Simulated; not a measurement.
# K on Pb(111): change of the work function, part 3 of 5

Aim: the work function of Pb(111) at several coverages of K (top site), and the dipole that each adsorbate carries.

Plane-wave DFT, LDA, built-in PAW (the session's first sound run).

So far, work function, upper face (eV): step 2 (the clean slab) 4.15; step 3 (37 atoms, coverage 0.111 ML, cell 3x3) 2.25.

## 4. The covered slab, k-mesh 5×5×1, coverage 0.25 ML

System of this step: KPb16 (K/Pb(111)). The cell holds 17 atoms: 16 Pb and 1 K. Its edges and angles: a = 7.000 Å, b = 7.000 Å, c = 29.970 Å, α = 90.0°, β = 90.0°, γ = 60.0°. Vacuum lies along c.

Another coverage, to see how the dipoles act on each other as their distance changes.

The input, input.yaml:

```yaml
crystal:
  lattice:
    - [7.0003571338, 1.0e-10, 0.0]
    - [3.5001785668, 6.0624871134, 0.0]
    - [0.0, 0.0, 29.9699976598]
  atoms:
    - { symbol: Pb, position: [0.0, 0.0, 0.3003003237] }
    - { symbol: Pb, position: [0.1666666667, 0.1666666667, 0.3956584838] }
    - { symbol: Pb, position: [0.3333333333, 0.3333333333, 0.4889222805] }
    - { symbol: Pb, position: [0.0, 0.0, 0.5774273944] }
    - { symbol: Pb, position: [0.0, 0.5, 0.3003003237] }
    - { symbol: Pb, position: [0.1666666667, 0.6666666667, 0.3956584838] }
    - { symbol: Pb, position: [0.3333333333, 0.8333333333, 0.4889222805] }
    - { symbol: Pb, position: [0.0, 0.5, 0.5774273944] }
    - { symbol: Pb, position: [0.5, 0.0, 0.3003003237] }
    - { symbol: Pb, position: [0.6666666667, 0.1666666667, 0.3956584838] }
    - { symbol: Pb, position: [0.8333333333, 0.3333333333, 0.4889222805] }
    - { symbol: Pb, position: [0.5, 0.0, 0.5774273944] }
    - { symbol: Pb, position: [0.5, 0.5, 0.3003003237] }
    - { symbol: Pb, position: [0.6666666667, 0.6666666667, 0.3956584838] }
    - { symbol: Pb, position: [0.8333333333, 0.8333333333, 0.4889222805] }
    - { symbol: Pb, position: [0.5, 0.5, 0.5774273944] }
    - { symbol: K, position: [0.0, 0.0, 0.6996996763] }
kpoints:
  mp_grid: { grid: [5, 5, 1] }
hamiltonian:
  xc: lda
scf:
  occupations: { method: fermi_dirac, width: 0.1 }
  convergence: { dr2_threshold: 1.0e-08 }
efield:
  axis: 3
  dipole_correction: true
  ramp_position: 0.97
  ramp_width: 0.06
relax:
  f_tol: 0.02
  max_steps: 60
  constraints: [{ sites: [0, 1, 4, 5, 8, 9, 12, 13] }]
output:
  bader: true
  dos: { projected: true, e_range: [-8, 4] }
  write_potential: true
  write_density: true
  volumetric_format: npy
  elf: true
```

Command:

```bash
dft run input.yaml --threads 4 --pin off --max-ram 12288MiB --backend cpu --events-out ev --progress --plain --runs-dir out
```

Numbers of over 12 decimals in the logs are rounded to 6 here.

What it wrote:

```text
[...]
Crystal: 17 atoms, lattice volume = 1271.914 Å³
Basis set: ecut = 420 eV, 24863 PW (Γ)
Bands: 140, of which v1, the nominal top of the filled ones, is band 117 counted from 1 (116 counted from 0)
Symmetry: 6 space group operations
[...]
k-points: 5 of 25 (time reversal used)
[...]
SCF iter   1: F=—  HF=-187133.020429 eV  |F-HF|=—  |Δ(HF+E_count)|=         —  Δρ=5.74e-3  dr2=2.97e1  ethr=1.77e-3  p=0.899 e·Å  D=1.28e-1 V/Å  ΔV_dip=-3.83 eV  dr2_dipole=2.70e1  V_vac-E_F(+/−)=0.49/4.32 eV  ⟨swp⟩=10.8  Hψ=3238  notcnv=0
[...]
SCF iter  12: F=-187131.817274 eV  HF=-187131.817274 eV  |F-HF|=4.07e-10  |Δ(HF+E_count)|=   1.72e-9  Δρ=1.18e-7  dr2=1.02e-9  ethr=4.29e-12  p=0.445 e·Å  D=6.33e-2 V/Å  ΔV_dip=-1.90 eV  dr2_dipole=1.22e-10  V_vac-E_F(+/−)=2.16/4.05 eV  ⟨swp⟩=9.6  Hψ=4379  notcnv=0
SCF 1 converged in 12 iterations: F = -187131.817274 eV  dr2 = 1.02e-9
[...]
relax step   1: F+E_penalty+E_count = -187131.81727378 eV  Δ(F+E_penalty+E_count) = +0.000e0 eV  max|allowed force component| = 4.345e-1 eV/Å  Δτ_max = 0.0000 Å  (12 SCF iters, accepted)
[...]
SCF iter   8: F=-187131.884344 eV  HF=-187131.884344 eV  |F-HF|=7.57e-10  |Δ(HF+E_count)|=   1.20e-8  Δρ=4.03e-7  dr2=7.58e-9  ethr=4.29e-12  p=0.459 e·Å  D=6.53e-2 V/Å  ΔV_dip=-1.96 eV  dr2_dipole=4.16e-10  V_vac-E_F(+/−)=2.09/4.05 eV  ⟨swp⟩=11.2  Hψ=5437  notcnv=0
SCF 2 converged in 8 iterations: F = -187131.884344 eV  dr2 = 7.58e-9
relax step   2: F+E_penalty+E_count = -187131.88434363 eV  Δ(F+E_penalty+E_count) = -6.707e-2 eV  max|allowed force component| = 4.501e-1 eV/Å  Δτ_max = 0.1935 Å  (8 SCF iters, accepted)
SCF iter   1: F=—  HF=-187131.973908 eV  |F-HF|=—  |Δ(HF+E_count)|=         —  Δρ=8.04e-4  dr2=3.10e-2  ethr=1.11e-4  p=0.459 e·Å  D=6.53e-2 V/Å  ΔV_dip=-1.96 eV  dr2_dipole=1.80e-2  V_vac-E_F(+/−)=2.08/4.04 eV  ⟨swp⟩=5.4  Hψ=2050  notcnv=0  defer=3
[...]
SCF iter  10: F=-187131.971609 eV  HF=-187131.971609 eV  |F-HF|=5.53e-10  |Δ(HF+E_count)|=   4.25e-9  Δρ=2.22e-7  dr2=2.43e-9  ethr=4.29e-12  p=0.480 e·Å  D=6.82e-2 V/Å  ΔV_dip=-2.04 eV  dr2_dipole=3.35e-10  V_vac-E_F(+/−)=1.99/4.03 eV  ⟨swp⟩=12.2  Hψ=4830  notcnv=0
SCF 3 converged in 10 iterations: F = -187131.971609 eV  dr2 = 2.43e-9
relax step   3: F+E_penalty+E_count = -187131.97160898 eV  Δ(F+E_penalty+E_count) = -8.727e-2 eV  max|allowed force component| = 2.884e-1 eV/Å  Δτ_max = 0.1985 Å  (10 SCF iters, accepted)
[...]
relax step   4: F+E_penalty+E_count = -187132.01171561 eV  Δ(F+E_penalty+E_count) = -4.011e-2 eV  max|allowed force component| = 1.374e-1 eV/Å  Δτ_max = 0.1983 Å  (10 SCF iters, accepted)
[...]
relax step   5: F+E_penalty+E_count = -187132.02406205 eV  Δ(F+E_penalty+E_count) = -1.235e-2 eV  max|allowed force component| = 3.944e-2 eV/Å  Δτ_max = 0.1911 Å  (9 SCF iters, accepted)
SCF iter   1: F=—  HF=-187132.024866 eV  |F-HF|=—  |Δ(HF+E_count)|=         —  Δρ=1.80e-4  dr2=1.00e-3  ethr=8.91e-6  p=0.524 e·Å  D=7.46e-2 V/Å  ΔV_dip=-2.24 eV  dr2_dipole=2.23e-4  V_vac-E_F(+/−)=1.79/4.02 eV  ⟨swp⟩=3.6  Hψ=1685  notcnv=0  defer=3
[...]
SCF iter   8: F=-187132.025039 eV  HF=-187132.025039 eV  |F-HF|=8.73e-11  |Δ(HF+E_count)|=  3.49e-10  Δρ=1.47e-7  dr2=1.06e-9  ethr=4.29e-12  p=0.520 e·Å  D=7.40e-2 V/Å  ΔV_dip=-2.22 eV  dr2_dipole=5.50e-10  V_vac-E_F(+/−)=1.80/4.02 eV  ⟨swp⟩=9.2  Hψ=4485  notcnv=0
SCF 6 converged in 8 iterations: F = -187132.025039 eV  dr2 = 1.06e-9
relax step   6: F+E_penalty+E_count = -187132.02503863 eV  Δ(F+E_penalty+E_count) = -9.766e-4 eV  max|allowed force component| = 7.237e-3 eV/Å  Δτ_max = 0.0315 Å  (8 SCF iters, accepted)
[...]
SCF converged after 8 iterations
Free energy (F): -187132.025039 eV
[...]
Internal energy: -187131.745250 eV  (E = F + TS)
E sigma→0 (E₀):  -187131.885144 eV
Entropy (-TS):   -0.279789 eV (-16.458 meV/atom)
Fermi energy:    2.570019 eV
Dipole field:    D = 0.073993 V/Å  (p = 0.520098 e·Å, saw-weighted, corrected)
Work function:   Φ+ = 1.8047 eV   Φ− = 4.0223 eV
[...]
--- Forces (eV/Å), atoms counted from 1 ---
  atom   1  Pb     0.00000000     0.00000000     0.34243717
  atom   2  Pb     0.00732115     0.00422687    -0.31580495
  atom   3  Pb     0.00000000     0.00000000     0.00454104
  atom   4  Pb     0.00000000    -0.00000000    -0.00696767
  atom   5  Pb     0.00614999    -0.00355070     0.33708214
  atom   6  Pb     0.00000000    -0.00845374    -0.31580495
  atom   7  Pb     0.00144764    -0.00083579    -0.00212894
  atom   8  Pb     0.00296391    -0.00171121     0.00108437
  atom   9  Pb    -0.00000000     0.00710140     0.33708214
  atom  10  Pb    -0.00732115     0.00422687    -0.31580495
  atom  11  Pb    -0.00000000     0.00167159    -0.00212894
  atom  12  Pb    -0.00000000     0.00342242     0.00108437
  atom  13  Pb    -0.00614999    -0.00355070     0.33708214
  atom  14  Pb    -0.00000000    -0.00000000    -0.40837723
  atom  15  Pb    -0.00144764    -0.00083579    -0.00212894
  atom  16  Pb    -0.00296391    -0.00171121     0.00108437
  atom  17  K      0.00000000     0.00000000     0.00723707
  max |Σ_I F_I| component: 4.32e-4 eV/Å
--- Band table (eV; the first three rows and the last of 5) ---
  k-point 0: bands = [... 113 lower, 0.9543, 2.5274, 3.1678, 3.1815, 3.1815, 3.6030, 3.8524, 3.8524, ... 19 higher]
  k-point 1: bands = [... 113 lower, 1.4994, 2.1926, 2.6775, 2.7384, 2.7975, 3.6255, 3.6935, 3.7009, ... 19 higher]
  k-point 2: bands = [... 113 lower, 1.8639, 1.9655, 2.2915, 2.9147, 2.9596, 2.9819, 3.1349, 3.1823, ... 19 higher]
  k-point 4: bands = [... 113 lower, 1.9178, 2.3339, 2.4248, 2.4607, 2.5207, 2.8707, 3.0265, 3.0883, ... 19 higher]
--- Relaxed structure (6 steps of the walk, 6 accepted, 0 SCFs on fresh bases) ---
  F+E_penalty+E_count = -187132.02503863 eV   max|allowed force component| = 7.237e-3 eV/Å
  atoms:
    - { symbol: Pb, position: [0.0, 0.0, 0.300300] }
    - { symbol: Pb, position: [0.166667, 0.166667, 0.395658] }
    - { symbol: Pb, position: [0.333333, 0.333333, 0.490916] }
    - { symbol: Pb, position: [-1.476997009371119e-18, -1.4769970093711193e-18, 0.569354] }
    - { symbol: Pb, position: [0.0, 0.500000, 0.300300] }
    - { symbol: Pb, position: [0.166667, 0.666667, 0.395658] }
    - { symbol: Pb, position: [0.342166, 0.828917, 0.488368] }
    - { symbol: Pb, position: [0.00075334, 0.499623, 0.579641] }
    - { symbol: Pb, position: [0.5, 0, 0.300300] }
    - { symbol: Pb, position: [0.666667, 0.166667, 0.395658] }
    - { symbol: Pb, position: [0.828917, 0.342166, 0.488368] }
    - { symbol: Pb, position: [0.499623, 0.00075334, 0.579641] }
    - { symbol: Pb, position: [0.500000, 0.500000, 0.300300] }
    - { symbol: Pb, position: [0.666667, 0.666667, 0.395658] }
    - { symbol: Pb, position: [0.828917, 0.828917, 0.488368] }
    - { symbol: Pb, position: [0.499623, 0.499623, 0.579641] }
    - { symbol: K, position: [-4.577477716028416e-18, -4.5774777160284156e-18, 0.674679] }
--- Bader charges: 17 sites ---
  site symbol  charge [e]  shift [e]
     0     Pb      0.0054     0.0000
     1     Pb     -0.0012     0.0000
     2     Pb      0.0023     0.0000
     3     Pb     -0.2203     0.0000
     4     Pb      0.0032     0.0000
     5     Pb     -0.0012     0.0000
     6     Pb      0.0088     0.0000
     7     Pb     -0.1517     0.0000
     8     Pb      0.0032     0.0000
     9     Pb     -0.0013     0.0000
    10     Pb      0.0088     0.0000
    11     Pb     -0.1517     0.0000
    12     Pb      0.0032     0.0000
    13     Pb     -0.0028     0.0000
    14     Pb      0.0088     0.0000
    15     Pb     -0.1517     0.0000
    16      K      0.6383     0.0000
  estimated error of the sums over rays = 4.1e-4 e
```

Wall time 3.6 min (4 threads of Arm Neoverse V1, shared host); peak memory 3.6 GiB; 14 min of CPU time.

Step by step:

```
step  energy less that of the first step (eV)  largest force component (eV/Å)
   1                                   0.0000                          0.4345
   2                                  -0.0671                          0.4501
   3                                  -0.1543                          0.2884
   4                                  -0.1944                          0.1374
   5                                  -0.2068                          0.0394
   6                                  -0.2078                          0.0072
```

The run keeps the 6 symmetry operations that it works with, so distortions that break them were not tested.

The atoms that moved most (Å):

```
atom      dx      dy      dz  length
 K17   0.000   0.000  -0.750   0.750
 Pb4   0.000   0.000  -0.242   0.242
Pb16  -0.004  -0.002   0.066   0.067
Pb12   0.000   0.005   0.066   0.067
 Pb8   0.004  -0.002   0.066   0.067
 Pb3   0.000   0.000   0.060   0.060
Pb11   0.000   0.054  -0.017   0.056
Pb15  -0.046  -0.027  -0.017   0.056
```

Numbers from this step:

- energy at zero smearing: -187131.8851 eV
- work function, upper face: 1.805 eV
- work function, lower face: 4.022 eV
- dipole along the normal: 0.5201 e·Å
- step between the vacuum levels: -2.218 eV

Running mean over 2.858 Å of the planar mean; the ramp of the sawtooth is left out. Electron's electrostatic potential energy less the Fermi level against z:

```
z (Å)  electron's electrostatic potential energy less the Fermi level (eV)
    4                                                                 4.02
    5                                                                 4.01
    6                                                                 3.87
    7                                                                 2.20
    8                                                                -2.93
    9                                                                -5.11
   10                                                                -5.20
   11                                                                -5.23
   12                                                                -5.28
   13                                                                -5.59
   14                                                                -5.48
   15                                                                -5.67
   16                                                                -6.40
   17                                                                -5.46
   18                                                                -4.42
   19                                                               -0.917
   20                                                                0.737
   21                                                                0.546
   22                                                                 1.24
   23                                                                 1.65
   24                                                                 1.75
   25                                                                 1.79
   26                                                                 1.80
```

The density of states has structure finer than the step of the table below, so its rows give means over 0.25 eV, whole bins alone (the curve runs from -8 to 1.98 eV). Peaks (eV: height): -7.970: 28.3, -7.610: 28.0, -6.950: 28.0, -6.890: 46.6, 0.630: 35.0, 1.050: 26.6, 1.650: 37.3.

Density of states against energy, zero at the Fermi level; means over each step:

energy (eV), density of states (states/eV a cell) and a bar:
```
    -7.75        7.5 #############
    -7.50       12.8 ######################
    -7.25        8.2 ##############
    -7.00       16.0 ############################
    -6.75        3.4 ######
    -6.50        0.0 
    -6.25        0.0 
    -6.00        0.0 
    -5.75        0.0 
    -5.50        0.0 
    -5.25        0.0 
    -5.00        0.0 
    -4.75        0.0 
    -4.50        0.0 
    -4.25        0.0 
    -4.00        0.3 #
    -3.75        2.4 ####
    -3.50        3.2 ######
    -3.25        4.0 #######
    -3.00        5.7 ##########
    -2.75       13.9 ########################
    -2.50       10.1 #################
    -2.25       11.4 ####################
    -2.00       11.8 ####################
    -1.75       11.9 #####################
    -1.50        8.2 ##############
    -1.25       10.0 #################
    -1.00        8.8 ###############
    -0.75        9.2 ################
    -0.50        5.6 ##########
    -0.25       10.5 ##################
     0.00        9.1 ################
     0.25       10.6 ##################
     0.50       11.7 ####################
     0.75       12.4 #####################
     1.00       12.8 ######################
     1.25       14.9 ##########################
     1.50       16.6 #############################
     1.75       17.3 ##############################
```

Projected DOS per atom over height of the atomic layer and energy from the Fermi level. Layers: Pb4 Pb4 Pb4 Pb4 K from below.

Values in states/eV, 22 rows by 5 columns, each cell a mean:
```
0.95 0.73 0.73 0.77 0.24
0.76 0.69 0.74 0.78 0.40
0.65 0.41 0.53 0.68 0.83
0.76 0.48 0.40 0.71 1.05
0.67 0.52 0.43 0.63 0.71
0.46 0.34 0.40 0.51 0.07
0.64 0.42 0.34 0.63 0.18
0.64 0.51 0.44 0.63 0.17
0.80 0.72 0.71 0.76 0.04
0.59 0.78 0.75 0.65 0.03
0.52 0.72 0.78 0.68 0.04
0.14 0.27 0.33 0.25 0.03
0.07 0.18 0.22 0.14 0.01
0.00 0.01 0.01 0.01 0.00
0.00 0.00 0.00 0.00 0.00
0.00 0.00 0.00 0.00 0.00
0.00 0.00 0.00 0.00 0.00
0.00 0.00 0.00 0.00 0.00
0.00 0.00 0.00 0.00 0.00
0.53 0.67 0.69 0.56 0.01
0.83 0.53 0.48 0.72 0.01
0.62 0.65 0.64 0.62 0.02
```
Columns: height of the atomic layer (Å) from 9 to 20.2 (not evenly spaced); rows upwards: energy from the Fermi level (eV) from -7.96 to 1.95.

Electrostatic potential energy in the ca plane at fractional y = 0.000, with atoms of Pb and K within 0.2 Å of it. With pseudopotentials it is smooth inside the atoms' cores, unlike the true potential.

Ten even steps from '0' (-37 eV) to '9' (6 eV), each cell a mean:
```
99999999999999710200688720005899999999999999
99999999999999840004899852147899999999999999
98888999988899986568999987778999999999999999
98767899987789999899999998889999999999999999
97657899876689999999999999999999999999999999
98767899887789999989999999999999999999999999
98888999988889997546899999999999999999999999
99999999999999983000489999999999999999999999
99999999999999960120179999999999999999999999
99999999999999950131079999999999999999999999
99999999999999971000289999999999999999999999
99889999998899986213799999999999999999999999
98778999987789998878999999999999999999999999
98657899876689999999999999999999999999999999
98657899876689999999999999999999999999999999
98778999988889988789999988888999999999999999
99889999999999862126899875468899999999999999
99999999999999720001799730016899999999999999
99999999999999601310588610004899999999999999
```
Columns run along c (16.0 Å, from fractional 0.36 to 0.89 of the cell; values clipped at the 3rd and 97th percentile), rows up along a (7.0 Å). Atoms in or near the plane, at fractional coordinates: Pb at (0.57, 0.00), Pb at (0.58, 0.50), K at (0.67, 0.00).

Valence density in the ca plane at fractional y = 0.000, with atoms of Pb and K within 0.2 Å of it. It is the smooth field of the valence electrons, not physical close to the nuclei.

Ten steps, logarithmic in the rise over the least value, from '0' (0.00 × 1e0 e/Å³) to '9' (9.24 × 1e0 e/Å³), each cell a mean:
```
11111100011112368986421367875200000000000000
11221111111112346765311246653100000000000000
12222111122222234443210123321000000000000000
23333211233322112221100001100000000000000000
23443221234432111111100000000000000000000000
22333211233332112222110000000000000000000000
12222111122221123444311000000000000000000000
11221111112211235676421000000000000000000000
11111100111111246898631000000000000000000000
11111100111111247998631000000000000000000000
11111111111111236887531000000000000000000000
12222111122221124565321000000000000000000000
12333211223322112333210000000000000000000000
23443211234332111121110000000000000000000000
23443211233332111211100000000000000000000000
12333211223322223332110012210000000000000000
12222111112222235654211135542000000000000000
11111110111112357876321357764100000000000000
11111100011112469997421468875200000000000000
```
Columns run along c (16.0 Å, from fractional 0.36 to 0.89 of the cell), rows up along a (7.0 Å). Atoms in or near the plane, at fractional coordinates: Pb at (0.57, 0.00), Pb at (0.58, 0.50), K at (0.67, 0.00).

ELF in the ca plane at fractional y = 0.000, with atoms of Pb and K within 0.2 Å of it. It is the smooth field of the valence electrons, not physical close to the nuclei.

Values, 10 rows by 16 columns, each cell a mean:
```
0.25 0.21 0.12 0.17 0.25 0.33 0.18 0.40 0.39 0.83 0.60 0.04 0.22 0.28 0.10 0.02
0.31 0.34 0.22 0.32 0.31 0.29 0.35 0.33 0.12 0.47 0.20 0.04 0.23 0.21 0.07 0.01
0.34 0.38 0.25 0.37 0.35 0.21 0.24 0.25 0.12 0.03 0.02 0.08 0.18 0.12 0.04 0.01
0.29 0.31 0.19 0.30 0.29 0.27 0.36 0.40 0.28 0.09 0.05 0.09 0.10 0.06 0.02 0.00
0.24 0.18 0.11 0.17 0.23 0.34 0.11 0.35 0.38 0.12 0.06 0.06 0.06 0.04 0.02 0.00
0.25 0.21 0.12 0.20 0.24 0.33 0.20 0.38 0.37 0.12 0.06 0.07 0.07 0.04 0.02 0.00
0.31 0.34 0.22 0.33 0.32 0.25 0.34 0.37 0.24 0.06 0.04 0.09 0.12 0.08 0.03 0.01
0.34 0.38 0.25 0.37 0.35 0.22 0.24 0.24 0.09 0.06 0.03 0.06 0.20 0.15 0.05 0.01
0.29 0.31 0.19 0.29 0.29 0.32 0.37 0.37 0.18 0.67 0.33 0.03 0.23 0.23 0.08 0.01
0.24 0.18 0.10 0.14 0.24 0.32 0.10 0.40 0.43 0.78 0.65 0.04 0.22 0.29 0.11 0.02
```
Columns run along c (16.0 Å, from fractional 0.36 to 0.89 of the cell), rows up along a (7.0 Å). Atoms in or near the plane, at fractional coordinates: Pb at (0.57, 0.00), Pb at (0.58, 0.50), K at (0.67, 0.00).

The relaxation took 6 steps and lowered the energy by 0.21 eV; the largest force on the free atoms ends at 0.0072 eV/Å.

By hand: a sheet of dipoles makes a step −p/(ε₀A) in the electron's potential. With e/ε₀ = 180.95 V·Å, p = 0.5201 e·Å and A = 42.44 Å², that is −180.95 × (0.5201) / 42.44 = -2.218 eV, and the two vacuum levels of the run differ by -2.218 eV.

The covered face has 1.80 eV, -2.35 eV against the clean one; the bare back face has moved by -0.11 eV, a measure of how thin the slab is.

## 5. Work function against coverage

This step: plane-wave DFT, LDA, built-in PAW; work function against coverage.

The runs are now put side by side.

This step gave:

| Item | Value |
| --- | --- |
| work function of the clean face | 4.152 eV |
| largest change of the work function | -2.347 eV |

Work function of the covered face against coverage:

```
coverage (adsorbates/nm²)  work function of the covered face (eV)
                    0.000                                    4.15
                    1.047                                    2.25
                    2.356                                    1.80
```

The dipole per adsorbate comes from the change of the cell's dipole. Coverage, by row:

```
coverage (1/nm²)  coverage (ML)  work function (eV)  change (eV)  dipole per adsorbate, positive end outwards (debye)  mean height of the added atoms over the highest substrate atom (Å)
           1.047         0.1111               2.249       -1.903                                                4.689                                                               2.824
           2.356           0.25               1.805       -2.347                                                2.523                                                               2.848
```

[end of part 3 of 5]

[Logs are printed without paths, hosts, clocks, repeated set-up lines and the standing remarks that a program may print on its own settings, such as how far it seeks lower states.]

[Hosts, paths, dates, database ids (printed as entryN), source tags and the programs' standing remarks are cut or masked in the printed files.]

[Maps of the electrostatic potential energy from the program leave out the sawtooth potential of an applied field or a dipole correction, so their vacuum need not be flat; planar profiles and work functions include it.]

[The density of states shown here was stored with 400 of the rows of the run's finer table, so its peaks can read low, often by over a quarter, or be missed, and its means over a window can be off by a tenth or more.]
